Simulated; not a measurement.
# Simulated STM of Pd(111)-(2x2)-Ag, hcp site, part 2 of 2

Aim: Tersoff-Hamann images and vacuum spectra of Pd(111)-(2x2)-Ag, hcp site.

Plane-wave DFT, PBE, built-in PAW (the session's first sound run).

So far, work function, upper face (eV): step 2 (relaxation) 3.89; step 3 (images and spectra) 3.88.

## Step 5: Varying the input: kpoints.mp_grid.grid = [15, 15, 1]

Another changed input: it repeats the earlier run that gave the images with kpoints.mp_grid.grid from [12, 12, 1] to [15, 15, 1]; its output block differs too.

File input.yaml:

```yaml
crystal:
  lattice:
    - [5.5012907576, 0.0, 0.0]
    - [2.7506453788, 4.7642575497, 0.0]
    - [0.0, 0.0, 26.1597031024]
  atoms:
    - { symbol: Pd, position: [0.0, 0.0, 0.3249272351] }
    - { symbol: Pd, position: [0.0, 0.5, 0.3249272351] }
    - { symbol: Pd, position: [0.5, 0.0, 0.3249272351] }
    - { symbol: Pd, position: [0.5, 0.5, 0.3249272351] }
    - { symbol: Pd, position: [0.1666666667, 0.1666666667, 0.4107803711] }
    - { symbol: Pd, position: [0.1666666667, 0.6666666667, 0.4107803711] }
    - { symbol: Pd, position: [0.6666666667, 0.1666666667, 0.4107803711] }
    - { symbol: Pd, position: [0.6666666667, 0.6666666667, 0.4107803711] }
    - { symbol: Pd, position: [0.3333333333, 0.3333333333, 0.4986382454] }
    - { symbol: Pd, position: [0.3327784414, 0.8336107793, 0.4987530603] }
    - { symbol: Pd, position: [0.8336107793, 0.3327784414, 0.4987530603] }
    - { symbol: Pd, position: [0.8336107793, 0.8336107793, 0.4987530603] }
    - { symbol: Pd, position: [0.0, 0.0, 0.5883379256] }
    - { symbol: Pd, position: [-0.0044944185, 0.5022472093, 0.5866923001] }
    - { symbol: Pd, position: [0.5022472093, -0.0044944185, 0.5866923001] }
    - { symbol: Pd, position: [0.5022472093, 0.5022472093, 0.5866923001] }
    - { symbol: Ag, position: [0.3333333333, 0.3333333333, 0.6704290225] }
kpoints:
  mp_grid: { grid: [15, 15, 1] }
hamiltonian:
  xc: pbe
scf:
  occupations: { method: fermi_dirac, width: 0.05 }
  convergence: { dr2_threshold: 1.0e-09 }
  n_extra_bands: 33
efield:
  axis: 3
  dipole_correction: true
  ramp_position: 0.97
  ramp_width: 0.06
output:
  band_densities: [{ e_range: [-0.5, 0] }, { e_range: [0, 0.5] }]
  write_potential: true
  write_density: true
  volumetric_format: npy
```

On the command line:

```sh
> dft run input.yaml --threads 4 --pin off --max-ram 12288MiB --backend cpu --events-out ev --progress --plain --runs-dir out
```

Elapsed: 2.5 min, on 4 threads of Arm Neoverse V2, shared host; peak memory 4.9 GiB.

This step gave:

| Item | Value |
| --- | --- |
| energy at zero smearing | -119151.4331 eV |
| work function, upper face | 3.872 eV |
| work function, lower face | 5.257 eV |
| decay constant at -0.5 V | 1.076 Å⁻¹ |
| decay constant at +0.5 V | 1.042 Å⁻¹ |

Tip height over the top atom over a1 and a2. Constant current at the density 4.194e-05 e/Å^3, sample bias -0.5 V.

Ten even steps from '_' (2.49 Å) to '@' (3.38 Å):
```
______..::::--====++++++++====--::::..__
..........::::::------==------::::::....
::::::::::::::::::::::::::::::::::::::::
----------::::::..................::::::
============--::::....________....::::--
==++++++++++====--::..__________..::--==
++************++==--::..________..::--==
****##########****++--::..______..::--++
**####%%%%%%%%####**++==::..____..::==++
**##%%%%@@@@@@%%%%##**++--::......::--++
**##%%%%@@@@@@@@%%%%##**++--::....::--++
**##%%%%@@@@@@@@@@%%%%##**==--::..::--==
++**##%%@@@@@@@@@@@@%%##**++==::::::::==
==**##%%@@@@@@@@@@@@@@%%##**==--::::::--
==++**##%%@@@@@@@@@@@@%%##**++==::::::::
--==++**##%%@@@@@@@@@@%%##**++==--::..::
::--==++**##%%%%%%%%%%%%##**++==--::....
..::--==++**####%%%%%%####**++==--::..__
__..::--==++****########****++==--::..__
____..::--====++**********++====--::..__
```
Columns: a1 from 0 to 0.95; rows upwards: a2 from 0 to 0.95.

Tip height over the top atom over a1 and a2. Constant current at the density 1.022e-04 e/Å^3, sample bias +0.5 V.

Values in Å, 12 rows by 16 columns, each cell a mean:
```
2.32 2.33 2.38 2.47 2.59 2.70 2.78 2.85 2.88 2.88 2.85 2.78 2.67 2.56 2.46 2.37
2.52 2.52 2.53 2.53 2.53 2.55 2.58 2.61 2.64 2.64 2.63 2.61 2.56 2.53 2.51 2.51
2.74 2.77 2.78 2.76 2.70 2.64 2.57 2.50 2.45 2.42 2.42 2.43 2.46 2.52 2.60 2.67
2.93 3.00 3.03 3.03 2.99 2.92 2.82 2.69 2.52 2.39 2.31 2.30 2.40 2.54 2.68 2.81
3.04 3.13 3.19 3.21 3.19 3.14 3.06 2.94 2.76 2.58 2.42 2.33 2.39 2.55 2.73 2.89
3.09 3.20 3.28 3.33 3.34 3.31 3.25 3.15 3.00 2.82 2.64 2.47 2.43 2.55 2.73 2.91
3.07 3.21 3.32 3.39 3.43 3.42 3.39 3.32 3.19 3.05 2.87 2.68 2.52 2.54 2.68 2.87
2.99 3.15 3.28 3.37 3.44 3.46 3.44 3.40 3.30 3.18 3.02 2.84 2.63 2.54 2.60 2.77
2.85 3.04 3.19 3.31 3.40 3.44 3.45 3.42 3.35 3.25 3.12 2.95 2.72 2.57 2.53 2.63
2.63 2.83 3.00 3.15 3.27 3.34 3.38 3.38 3.33 3.26 3.15 3.01 2.79 2.60 2.46 2.46
2.42 2.59 2.77 2.94 3.10 3.19 3.25 3.27 3.25 3.20 3.11 2.99 2.80 2.62 2.44 2.34
2.27 2.37 2.52 2.69 2.86 2.98 3.06 3.11 3.12 3.09 3.02 2.93 2.77 2.60 2.44 2.30
```
Columns: a1 from 0 to 0.95; rows upwards: a2 from 0 to 0.95.

```csv
quantity,this run,earlier run,difference
"work function, upper face (eV)",3.872,3.876,-0.0032
"work function, lower face (eV)",5.257,5.261,-0.0035
dipole along the normal (e·Å),0.2006,0.2006,-5.4e-5
decay constant at -0.5 V (Å⁻¹),1.076,1.067,0.0090
"corrugation at -0.5 V, setpoint from 3 Å (Å)",0.8929,0.8705,0.022
decay constant at +0.5 V (Å⁻¹),1.042,1.025,0.017
"corrugation at +0.5 V, setpoint from 3 Å (Å)",1.219,1.203,0.016
```

What moves beyond 0.01 in its unit (for the dipole 0.5 % and 5e-5 e·Å, for corrugations under 0.1 Å a tenth of their size): corrugation at -0.5 V, setpoint from 3 Å (+0.0223 Å), decay constant at +0.5 V (+0.0167 Å⁻¹) and corrugation at +0.5 V, setpoint from 3 Å (+0.0165 Å).

## Step 6: Summary of results

* work function: 3.88 eV
* filled states, sample bias -0.1 V, setpoint the mean density at 3 Å: corrugation 0.78 Å, highest over Ag
* filled states, sample bias -0.1 V, setpoint the mean density at 5 Å: corrugation 0.26 Å, highest over Ag
* filled states, sample bias -0.5 V, setpoint the mean density at 3 Å: corrugation 0.87 Å, highest over Ag
* filled states, sample bias -0.5 V, setpoint the mean density at 5 Å: corrugation 0.32 Å, highest over Ag
* filled states, sample bias -1 V, setpoint the mean density at 3 Å: corrugation 0.92 Å, highest over Ag
* filled states, sample bias -1 V, setpoint the mean density at 5 Å: corrugation 0.35 Å, highest over Ag
* empty states, sample bias +0.1 V, setpoint the mean density at 3 Å: corrugation 1.0 Å, highest over Ag
* empty states, sample bias +0.1 V, setpoint the mean density at 5 Å: corrugation 0.48 Å, highest over Ag
* empty states, sample bias +0.5 V, setpoint the mean density at 3 Å: corrugation 1.2 Å, highest over Ag
* empty states, sample bias +0.5 V, setpoint the mean density at 5 Å: corrugation 0.48 Å, highest over Ag
* empty states, sample bias +1 V, setpoint the mean density at 3 Å: corrugation 1.2 Å, highest over Ag
* empty states, sample bias +1 V, setpoint the mean density at 5 Å: corrugation 0.45 Å, highest over Ag

In words: The bright spots lie over Ag in the filled states and over Ag in the empty states, with corrugations from 0.26 to 1.2 Å. Between 3 and 5 Å the density falls as exp(−2κz) with κ from 0.98 to 1.10 Å⁻¹, so the current drops by a factor of 7.1 to 9.1 per ångström. Windows of 0.1 eV or less hold few states of the mesh, so their images are sensitive to sampling. The Tersoff-Hamann model takes an s-wave tip and leaves out forces between tip and sample. The in-plane cell was held at the value typed in, not relaxed. Spin-orbit coupling is left out, which matters for the bands of elements this heavy.

[Logs are printed without paths, hosts, clocks, repeated set-up lines and the standing remarks that a program may print on its own settings, such as how far it seeks lower states.]

[Hosts, paths, dates, database ids (printed as entryN), source tags and the programs' standing remarks are cut or masked in the printed files.]
